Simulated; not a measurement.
# BaTe (model cell, started as zinc blende): heat capacity C_V against temperature, fitted and tested on a withheld row

System: BaTe (model cell, started as zinc blende), 1 Ba and 1 Te in the cell, space group F-43m. Cell as run: a = 5.448, b = 5.448, c = 5.448 Å, angles 60.0, 60.0, 60.0°, 2 atoms. From the study “Lattice dynamics of BaTe (model cell, started as zinc blende)”.

Method: DFT PBEsol, scalar-relativistic, plane waves, norm-conserving pseudopotentials. Settings shared by all rows: cutoff 1120 eV, 6×6×6 k-mesh, 2×2×2 q-mesh, fixed occupations. The program's warnings: phonon interpolation lacks quadrupole term. Without the field, the optical modes at Γ form one degenerate level at 110 cm⁻¹. With the macroscopic field of the longitudinal modes the top of the zone-centre spectrum lies at 137 cm⁻¹, against 110 cm⁻¹ without it. Spin-orbit coupling is left out, which can matter for the heavy elements here. The starting cell was built on a prototype and not taken from a measurement, so the phase need not exist. These are harmonic frequencies at zero temperature: anharmonic shifts, linewidths and thermal expansion are left out.

Harmonic thermodynamic functions per atom, from the density of states. Interpolated from a 2×2×2 q mesh.

The table, with one value held back:

| temperature (K) | heat capacity C_V (J/mol-atom/K) |
| --- | --- |
| 0 | 0.00 |
| 50 | 16.62 |
| 100 | 22.18 |
| 200 | 24.19 |
| 300 | 24.60 |
| 400 | 24.75 |
| 500 | 24.82 |
| 600 | 24.85 |
| 700 | 24.88 |
| 800 | 24.89 |
| 900 | 24.90 |
| 1000 | ? |

What heat capacity C_V should the row at temperature = 1000 K hold? Fit a suitable law to the other rows.

**Law.** At high temperature the harmonic heat capacity approaches 3R as C_V = 3R (1 − Θ²/20T² + b/T⁴), a parabola in 1/T², with Θ the second-moment Debye temperature. Only rows above 0.85 × 3R are used. In symbols, C_V = c0 + c1 w + c2 w², w = 10⁴/T², with heat capacity C_V in J/mol-atom/K.

**Fit.** Least squares on 9 rows gives c0 = 24.9393, c1 = -3.0766 and c2 = 0.31722.

```
temperature (K)         w  computed     fit  computed − fit
            100         1     22.18  22.180           0.000
            200      0.25     24.19  24.190           0.000
            300   0.11111     24.60  24.601          -0.001
            400    0.0625     24.75  24.748           0.002
            500      0.04     24.82  24.817           0.003
            600  0.027778     24.85  24.854          -0.004
            700  0.020408     24.88  24.877           0.003
            800  0.015625     24.89  24.891          -0.001
            900  0.012346     24.90  24.901          -0.001
```

The intercept, 24.94, stands against 3R = 24.94 J/(mol K). From the linear term, Θ = √(−20 × 10⁴ c1 / c0) = 157 K.

**Prediction.** At temperature = 1000 K, w = 0.01, so the law predicts 24.909 J/mol-atom/K. The computed value is 24.91 J/mol-atom/K, within one unit of its last digit of the prediction. The row lies beyond the fitted rows, so this is an extrapolation. The miss is of the size of the rounding of the printed values.

The run (DFPT phonons, PBEsol, BaTe, 2 atoms, k-mesh 6×6×6, cutoff 1120 eV, q-mesh 2×2×2) took 47 s on 4 threads of Intel Xeon Platinum 8488C (Sapphire Rapids), shared host.

[Logs are printed without paths, hosts, clocks, repeated set-up lines and the standing remarks that a program may print on its own settings, such as how far it seeks lower states.]

[Hosts, paths, dates, database ids (printed as entryN), source tags and the programs' standing remarks are cut or masked in the printed files.]
